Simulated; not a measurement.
# ZrPbO3 in Imma, a phase reached by a soft mode: following an unstable mode, part 2 of 2

Wanted: the energy along a soft mode of ZrPbO3 in Imma, a phase reached by a soft mode and the structure at the end.

DFT LDA, scalar-relativistic, plane waves, PAW; PAW set soft_1.

So far. Step 4 (The mode frozen in, largest atomic shift 0.22 Å): The run ends at a pressure of 0.33 GPa, with forces up to 0.11 eV/Å. Step 5 (Energy along the mode, all amplitudes (two of the runs …): The lowest of the steps tried is at 0.22 Å, 1.54 meV/atom below the parent; the bottom of the well need not coincide with a step.

The structure was built from a prototype and need not be the compound's stable phase.

## (6) Relaxing from the distorted cell

Starting from the lowest point found, all atoms and the cell are let go, so that strain and other modes of the same symmetry can join in.

input.yaml

```yaml
crystal:
  lattice:
    - [-2.8856125999, 4.0428159524, 2.9145769607]
    - [2.8856125999, -4.0428159524, 2.9145769607]
    - [2.8856125999, 4.0428159524, -2.9145769607]
  atoms:
    - { symbol: Pb, position: [0.2320841919, 0.9724536884, 0.2403694964] }
    - { symbol: Pb, position: [0.7679158081, 0.0082853045, 0.7403694964] }
    - { symbol: Zr, position: [0.5, 0.5077144873, 0.0077144873] }
    - { symbol: Zr, position: [0.0, 0.5077144873, 0.5077144873] }
    - { symbol: O, position: [0.206725698, 0.5256900571, 0.2236523681] }
    - { symbol: O, position: [0.802037689, 0.5256900571, 0.8189643591] }
    - { symbol: O, position: [0.197962311, 0.0169266701, 0.7236523681] }
    - { symbol: O, position: [0.793274302, 0.0169266701, 0.3189643591] }
    - { symbol: O, position: [0.670093688, 0.4582138432, 0.2881201551] }
    - { symbol: O, position: [0.329906312, 0.6180264671, 0.7881201551] }
kpoints:
  mp_grid: { grid: [8, 8, 8] }
hamiltonian:
  xc: lda
  pseudopotentials: { kind: paw, paw: { folder: soft_1 }, xc_functional: pbe }
scf:
  occupations: { method: fixed }
output:
  forces: true
  stress: true
  eigenvalues: true
relax:
  adjacent_minimum: "off"
  f_tol: 0.002
  max_steps: 120
  cell: { stress_tol: 0.03 }
```

Run with:

```console
$ dft run input.yaml --threads 4 --pin off --max-ram 16384MiB --backend cpu --events-out ev --progress --plain --runs-dir out
```

Numbers of over 12 decimals in the logs are rounded to 6 here.

What it wrote:

```text
[...]
Crystal: 10 atoms, lattice volume = 136.006 Å³
Basis set: ecut = 420 eV, 2681 PW (Γ)
Bands: 54, of which v1, the nominal top of the filled ones, is band 44 counted from 1 (43 counted from 0)
Symmetry: 4 space group operations
[...]
k-points: 95 of 512 (time reversal used)
[...]
SCF iter   1: F=—  HF=-34707.158613 eV  |F-HF|=—  |Δ(HF+E_count)|=         —  Δρ=5.31e-2  dr2=6.04e0  ethr=3.10e-3  ⟨swp⟩=5.0  Hψ=16434  notcnv=0  defer=669
[...]
SCF iter   9: F=-34705.073707 eV  HF=-34705.073707 eV  |F-HF|=6.96e-9  |Δ(HF+E_count)|=   3.38e-8  Δρ=3.14e-6  dr2=1.86e-8  ethr=1.14e-10  ⟨swp⟩=13.3  Hψ=30682  notcnv=0
SCF 1 converged in 9 iterations: F = -34705.073707 eV  dr2 = 1.86e-8
[...]
relax step   1: F+E_penalty+E_count = -34705.07370747 eV  Δ(F+E_penalty+E_count) = +0.000e0 eV  max|allowed force component| = 1.059e-1 eV/Å  Δτ_max = 0.0000 Å  P = +0.326 GPa  Ω = 136.006 Å³  (9 SCF iters, dr2 threshold 1.00e-7 eV, accepted)
Crystal: 10 atoms, lattice volume = 136.863 Å³
Basis set: ecut = 420 eV, 2705 PW (Γ)
[...]
iter 1 solved again at ethr=5.58e-6 eV; its pass at ethr=3.10e-3 eV (dr2=4.91e-3 eV) is discarded
[...]
SCF iter   6: F=-34705.082083 eV  HF=-34705.082084 eV  |F-HF|=2.77e-7  |Δ(HF+E_count)|=   1.30e-6  Δρ=2.09e-5  dr2=5.93e-7  ethr=1.14e-9  ⟨swp⟩=12.1  Hψ=35277  notcnv=0
SCF 2 converged in 6 iterations: F = -34705.082083 eV  dr2 = 5.93e-7
[...]
relax step   2: F+E_penalty+E_count = -34705.08208327 eV  Δ(F+E_penalty+E_count) = -8.376e-3 eV  max|allowed force component| = 7.745e-2 eV/Å  Δτ_max = 0.0358 Å  P = -0.413 GPa  Ω = 136.863 Å³  energy of the carried Pulay correction = -2.364e-3 eV  (6 SCF iters, dr2 threshold 1.00e-6 eV, accepted)
Crystal: 10 atoms, lattice volume = 136.929 Å³
Basis set: ecut = 420 eV, 2701 PW (Γ)
[...]
SCF iter   5: F=-34705.087157 eV  HF=-34705.087157 eV  |F-HF|=3.73e-8  |Δ(HF+E_count)|=   5.91e-7  Δρ=1.47e-5  dr2=2.23e-7  ethr=8.92e-10  ⟨swp⟩=13.0  Hψ=31983  notcnv=0
SCF 3 converged in 5 iterations: F = -34705.087157 eV  dr2 = 2.23e-7
relax step   3: F+E_penalty+E_count = -34705.08715656 eV  Δ(F+E_penalty+E_count) = -5.073e-3 eV  max|allowed force component| = 9.051e-2 eV/Å  Δτ_max = 0.0143 Å  P = -0.327 GPa  Ω = 136.929 Å³  energy of the carried Pulay correction = -2.546e-3 eV  (5 SCF iters, dr2 threshold 7.85e-7 eV, accepted)
[... from here on, the SCF cycles and remarks between the steps are left out ...]
relax step   4: F+E_penalty+E_count = -34705.09576848 eV  Δ(F+E_penalty+E_count) = -8.612e-3 eV  max|allowed force component| = 7.329e-2 eV/Å  Δτ_max = 0.0540 Å  P = -1.185 GPa  Ω = 138.178 Å³  energy of the carried Pulay correction = -5.962e-3 eV  (7 SCF iters, dr2 threshold 6.01e-7 eV, accepted)
relax step   5: F+E_penalty+E_count = -34705.01549459 eV  Δ(F+E_penalty+E_count) = +8.027e-2 eV  max|allowed force component| = 6.383e-1 eV/Å  Δτ_max = 0.1738 Å  P = +0.653 GPa  Ω = 139.331 Å³  energy of the carried Pulay correction = -9.088e-3 eV  (8 SCF iters, dr2 threshold 1.00e-6 eV, rejected (line search))
relax step   6: F+E_penalty+E_count = -34705.11215805 eV  Δ(F+E_penalty+E_count) = -1.639e-2 eV  max|allowed force component| = 5.604e-2 eV/Å  Δτ_max = 0.0814 Å  P = +0.761 GPa  Ω = 137.550 Å³  energy of the carried Pulay correction = -4.248e-3 eV  (11 SCF iters, accepted)
relax step   7: F+E_penalty+E_count = -34705.11299301 eV  Δ(F+E_penalty+E_count) = -8.350e-4 eV  max|allowed force component| = 6.848e-3 eV/Å  Δτ_max = 0.0083 Å  P = -0.025 GPa  Ω = 138.059 Å³  energy of the carried Pulay correction = -5.638e-3 eV  (5 SCF iters, dr2 threshold 1.00e-6 eV, accepted)
relax step   8: F+E_penalty+E_count = -34705.11299660 eV  Δ(F+E_penalty+E_count) = -3.591e-6 eV  max|allowed force component| = 3.451e-3 eV/Å  Δτ_max = 0.0017 Å  P = -0.010 GPa  Ω = 138.072 Å³  energy of the carried Pulay correction = -5.674e-3 eV  (5 SCF iters, dr2 threshold 1.23e-8 eV, accepted)
relax step   9: F+E_penalty+E_count = -34705.11304078 eV  Δ(F+E_penalty+E_count) = -4.418e-5 eV  max|allowed force component| = 1.429e-3 eV/Å  Δτ_max = 0.0006 Å  P = +0.004 GPa  Ω = 138.058 Å³  energy of the carried Pulay correction = -5.635e-3 eV  (5 SCF iters, dr2 threshold 3.46e-9 eV, accepted)
relax step  10: F+E_penalty+E_count = -34705.11934215 eV  Δ(F+E_penalty+E_count) = -6.301e-3 eV  max|allowed force component| = 1.518e-3 eV/Å  Δτ_max = 0.0000 Å  P = +0.079 GPa  Ω = 138.058 Å³  stress off target by 1.15e-1 GPa  SCF on the basis re-selected at this cell (its energy is not comparable with the rows above)  (6 SCF iters)
relax step  11: F+E_penalty+E_count = -34705.11916798 eV  Δ(F+E_penalty+E_count) = +1.742e-4 eV  max|allowed force component| = 2.227e-3 eV/Å  Δτ_max = 0.0014 Å  P = +0.012 GPa  Ω = 138.133 Å³  energy of the carried Pulay correction = -2.039e-4 eV  (5 SCF iters, dr2 threshold 3.28e-8 eV, accepted)
relax step  12: F+E_penalty+E_count = -34705.11911218 eV  Δ(F+E_penalty+E_count) = +5.580e-5 eV  max|allowed force component| = 5.428e-4 eV/Å  Δτ_max = 0.0007 Å  P = -0.003 GPa  Ω = 138.154 Å³  energy of the carried Pulay correction = -2.618e-4 eV  (6 SCF iters, dr2 threshold 3.10e-10 eV, accepted)
[...]
SCF iter   4: F=-34705.119364 eV  HF=-34705.119364 eV  |F-HF|=7.28e-12  |Δ(HF+E_count)|=  4.37e-10  Δρ=7.78e-8  dr2=5.81e-12  ethr=1.00e-12  ⟨swp⟩=11.2  Hψ=29225  notcnv=0
SCF 13 converged in 4 iterations: F = -34705.119364 eV  dr2 = 5.81e-12
relax step  13: F+E_penalty+E_count = -34705.11936384 eV  Δ(F+E_penalty+E_count) = -2.517e-4 eV  max|allowed force component| = 5.388e-4 eV/Å  Δτ_max = 0.0000 Å  P = -0.001 GPa  Ω = 138.154 Å³  stress off target by 4.36e-3 GPa  SCF on the basis re-selected at this cell (its energy is not comparable with the rows above)  (4 SCF iters)
[...]
SCF converged after 4 iterations
Free energy (F): -34705.119364 eV
[...]
Internal energy: -34705.119364 eV  (E = F + TS)
E sigma→0 (E₀):  -34705.119364 eV
Fermi energy:    10.161293 eV
[...]
--- Forces (eV/Å), atoms counted from 1 ---
  atom   1  Pb    -0.00046138     0.00000000    -0.00041407
  atom   2  Pb    -0.00046138     0.00000000     0.00041407
  atom   3  Zr    -0.00038720     0.00000000    -0.00000000
  atom   4  Zr    -0.00038720     0.00000000    -0.00000000
  atom   5  O      0.00053837    -0.00035919    -0.00053407
  atom   6  O      0.00053837     0.00035919    -0.00053407
  atom   7  O      0.00053837    -0.00035919     0.00053407
  atom   8  O      0.00053837     0.00035919     0.00053407
  atom   9  O     -0.00023011     0.00000000    -0.00001168
  atom  10  O     -0.00023011     0.00000000     0.00001168
  max |Σ_I F_I| component: 3.92e-6 eV/Å
--- Stress (GPa, compression-positive) ---
        0.003642       0.000000       0.000000
        0.000000      -0.003172       0.000000
        0.000000       0.000000      -0.004356
  P = ⅓ Tr σ = -0.0013 GPa (-0.013 kbar)
--- Band table (eV; the first three rows and the last of 95) ---
  k-point 0: bands = [... 40 lower, 9.2192, 9.3372, 9.5091, 9.5841, 13.5099, 13.7538, 13.9783, 16.0586, ... 6 higher]
  k-point 1: bands = [... 40 lower, 9.1533, 9.3114, 9.4502, 9.5934, 13.6569, 13.8420, 14.0231, 15.6159, ... 6 higher]
  k-point 2: bands = [... 40 lower, 9.1140, 9.2761, 9.2761, 9.6222, 13.9852, 14.0073, 14.1975, 14.7156, ... 6 higher]
  k-point 94: bands = [... 40 lower, 9.0152, 9.2556, 9.4580, 10.1613, 12.8012, 13.8862, 14.7410, 14.8794, ... 6 higher]
--- Relaxed structure (11 steps of the walk, 10 accepted, 2 SCFs on fresh bases) ---
  F+E_penalty+E_count = -34705.11936384 eV   max|allowed force component| = 5.388e-4 eV/Å   (the final SCF, on the basis selected at the relaxed cell)
  cell:  # Å, volume = 138.1540 Å³
    - [-2.918907, 4.050551, 2.921252]
    - [2.918907, -4.050551, 2.921252]
    - [2.918907, 4.050551, -2.921252]
  atoms:
    - { symbol: Pb, position: [0.241243, 0.954201, 0.212958] }
    - { symbol: Pb, position: [0.758757, -0.028285, 0.712958] }
    - { symbol: Zr, position: [0.500000, 0.503241, 0.00324094] }
    - { symbol: Zr, position: [-2.1323088390216108e-17, 0.503241, 0.503241] }
    - { symbol: O, position: [0.225368, 0.542771, 0.245248] }
    - { symbol: O, position: [0.797523, 0.542771, 0.817403] }
    - { symbol: O, position: [0.202477, 0.019880, 0.745248] }
    - { symbol: O, position: [0.774632, 0.019880, 0.317403] }
    - { symbol: O, position: [0.686733, 0.486704, 0.299971] }
    - { symbol: O, position: [0.313267, 0.613237, 0.799971] }
```

It took 4.6 min on 4 threads of Arm Neoverse V1, shared host; peak memory 0.93 GiB; 18 min of CPU time.

The steps of the relaxation:

```tsv
step	energy less that of the first step (eV)	largest force component (eV/Å)	pressure (GPa)	volume (Å³)
1	0.0000	0.1059	0.33	136.01
2	-0.0084	0.0775	-0.41	136.86
3	-0.0134	0.0905	-0.33	136.93
4	-0.0221	0.0733	-1.19	138.18
5	0.0582	0.6383	0.65	139.33
6	-0.0385	0.0560	0.76	137.55
7	-0.0393	0.0068	-0.03	138.06
8	-0.0393	0.0035	-0.01	138.07
9	-0.0393	0.0014	0.00	138.06
10*	-0.0456	0.0015	0.08	138.06
11	-0.0455	0.0022	0.01	138.13
12	-0.0454	0.0005	0.00	138.15
13*	-0.0457	0.0005	0.00	138.15
```

Relaxation steps marked * repeat the geometry before them on a plane-wave basis chosen anew for their cell, so energy and pressure can jump there. Relaxation step 5 was tried and not accepted.

Forces are held to the 4 operations that the run works with; a distortion that breaks them can't arise in this run.

```tsv
conventional cell, symmetrised	before	after	change
a (Å)	8.086	8.101	+0.2 %
b (Å)	5.829	5.843	+0.2 %
c (Å)	5.771	5.838	+1.2 %
volume (Å³/atom)	13.60	13.82	+1.6 %
```

The atoms that moved most (Å, as changes of fractional coordinates times the final cell):

```tsv
atom	dx	dy	dz	length
Pb2	-0.160	0.000	-0.054	0.169
Pb1	-0.160	0.000	0.054	0.169
O9	0.069	0.000	0.097	0.119
O10	0.069	0.000	-0.097	0.119
O7	0.058	0.094	-0.041	0.118
O6	0.058	-0.094	0.041	0.118
O5	0.058	0.094	0.041	0.118
O8	0.058	-0.094	-0.041	0.118
```

Final coordinates:

```cif
data_structure
_symmetry_space_group_name_H-M 'P 1'
_symmetry_Int_Tables_number 1
_cell_length_a 5.7845
_cell_length_b 5.7845
_cell_length_c 5.7845
_cell_angle_alpha 119.390
_cell_angle_beta 91.108
_cell_angle_gamma 119.336
_cell_volume 138.15
loop_
_atom_site_label
_atom_site_type_symbol
_atom_site_fract_x
_atom_site_fract_y
_atom_site_fract_z
_atom_site_occupancy
Pb1 Pb 0.24124 0.95420 0.21296 1
Pb2 Pb 0.75876 0.97171 0.71296 1
Zr3 Zr 0.50000 0.50324 0.00324 1
Zr4 Zr 0.00000 0.50324 0.50324 1
O5 O 0.22537 0.54277 0.24525 1
O6 O 0.79752 0.54277 0.81740 1
O7 O 0.20248 0.01988 0.74525 1
O8 O 0.77463 0.01988 0.31740 1
O9 O 0.68673 0.48670 0.29997 1
O10 O 0.31327 0.61324 0.79997 1
```

Numbers from this step:

| Property | Result |
| --- | --- |
| pressure | -0.001295 GPa |
| gap on the k-mesh | 2.640 eV |
| volume per atom | 13.82 Å³ |

The distorted start has space group Ima2; the relaxation ends in Ima2.

## (7) The new phase in its own primitive cell

The relaxed structure is symmetrised, reduced to its primitive cell and relaxed tightly, as its phonons need.

input.yaml

```yaml
crystal:
  lattice:
    - [-4.0505509423, 2.9212519871, 2.9189068731]
    - [4.0505509423, -2.9212519871, 2.9189068731]
    - [4.0505509423, 2.9212519871, -2.9189068731]
  atoms:
    - { symbol: Pb, position: [0.9542012836, 0.2129579061, 0.2412433775] }
    - { symbol: Pb, position: [0.9717145286, 0.7129579061, 0.7587566225] }
    - { symbol: Zr, position: [0.5032409356, 0.0032409356, 0.5] }
    - { symbol: Zr, position: [0.5032409356, 0.5032409356, 0.0] }
    - { symbol: O, position: [0.5427714138, 0.245248139, 0.2253682934] }
    - { symbol: O, position: [0.5427714138, 0.8174031204, 0.7975232748] }
    - { symbol: O, position: [0.0198798457, 0.745248139, 0.2024767252] }
    - { symbol: O, position: [0.0198798457, 0.3174031204, 0.7746317066] }
    - { symbol: O, position: [0.4867041947, 0.299970765, 0.6867334297] }
    - { symbol: O, position: [0.6132373353, 0.799970765, 0.3132665703] }
kpoints:
  mp_grid: { grid: [6, 6, 6] }
hamiltonian:
  xc: lda
  pseudopotentials: { kind: paw, paw: { folder: soft_1 }, xc_functional: pbe }
scf:
  occupations: { method: fixed }
output:
  forces: true
  stress: true
  eigenvalues: true
relax:
  adjacent_minimum: "off"
  f_tol: 0.001
  max_steps: 60
  cell: { stress_tol: 0.01 }
```

What it wrote:

```text
[...]
Crystal: 10 atoms, lattice volume = 138.154 Å³
Basis set: ecut = 420 eV, 2725 PW (Γ)
Bands: 54, of which v1, the nominal top of the filled ones, is band 44 counted from 1 (43 counted from 0)
Symmetry: 4 space group operations
[...]
k-points: 46 of 216 (time reversal used)
[...]
- { symbol: Zr, position: [0.503241, 0.503241, 0.0] }
    - { symbol: O, position: [0.542771, 0.245248139025, 0.225368] }
    - { symbol: O, position: [0.542771, 0.817403, 0.797523] }
    - { symbol: O, position: [0.019880, 0.745248139025, 0.202477] }
    - { symbol: O, position: [0.019880, 0.317403120425, 0.774632] }
    - { symbol: O, position: [0.486704, 0.299970765, 0.686733] }
    - { symbol: O, position: [0.6132373353, 0.799971, 0.313267] }
[key lines of the parts left out:]
SCF converged after 6 iterations
Free energy (F): -34705.119199 eV
Fermi energy:    10.161293 eV
P = ⅓ Tr σ = -0.0015 GPa (-0.015 kbar)
```

Elapsed: 23 s, on 4 threads; peak memory 0.6 GiB.

Little changed from the start: no atom moved by 0.005 Å and no cell edge by 0.1 %.

Numbers from this step:

| Property | Result |
| --- | --- |
| pressure | -0.001542 GPa |
| direct gap on mesh | 2.640 eV |

The largest force component left is 0.53 meV/Å and the pressure is -0.002 GPa, within the tolerances set. The cell now holds 13.82 Å³/atom.

## (8) The phases reached

The phases reached along the modes that were followed are set side by side.

Energies are those of the first relaxation, on the mesh of the frozen mode; space group, volume and gap are those of the last relaxation. Phases, by row:

```tsv
mode frozen in	space group	energy from parent (meV/atom)	volume (Å³/atom)	gap on mesh (eV)	lowest zone-centre optical mode (cm⁻¹)	largest shift (Å)
parent	Imma	0	13.6	2.013	–	–
q = (0, 0, 0), 57i cm⁻¹	Ima2	-6.11	13.82	2.64	–	0.313
```

## (9) Outcome

| Property | Result |
| --- | --- |
| unstable mode of the parent | q = (0, 0, 0), 57i cm⁻¹ |
| depth at the lowest point sampled | 1.54 meV/atom |
| largest atomic shift at that point | 0.22 Å |
| space group reached (within 0.01 Å) | Ima2 |
| energy gained over the parent (first relaxation, on the mesh of the frozen mode) | 6.11 meV/atom |
| volume per atom, phase reached | 13.8 Å³ |
| gap on the k-mesh, phase reached | 2.64 eV |

In words: Along this mode the structure falls into Ima2, 6.11 meV/atom below the parent. At the parent's cell the well is 1.539 meV/atom deep on the steps tried, with its lowest point at a shift of 0.22 Å. Relaxing atoms and cell changes the gain by +4.57 meV/atom against the lowest step (energies at zero smearing). Most of the total comes from this relaxation. The modes of the phase reached were not computed on this path. Each path keeps the symmetry of its pattern, so a lower phase may lie along a pattern not tried. Spin-orbit coupling is left out, which can matter for the heavy elements here. The PAW files were made for PBE and serve the other functionals too. The starting cell was built on a prototype and not taken from a measurement, so the phase need not exist.

[Logs are printed without paths, hosts, clocks, repeated set-up lines and the standing remarks that a program may print on its own settings, such as how far it seeks lower states.]

[Hosts, paths, dates, database ids (printed as entryN), source tags and the programs' standing remarks are cut or masked in the printed files.]
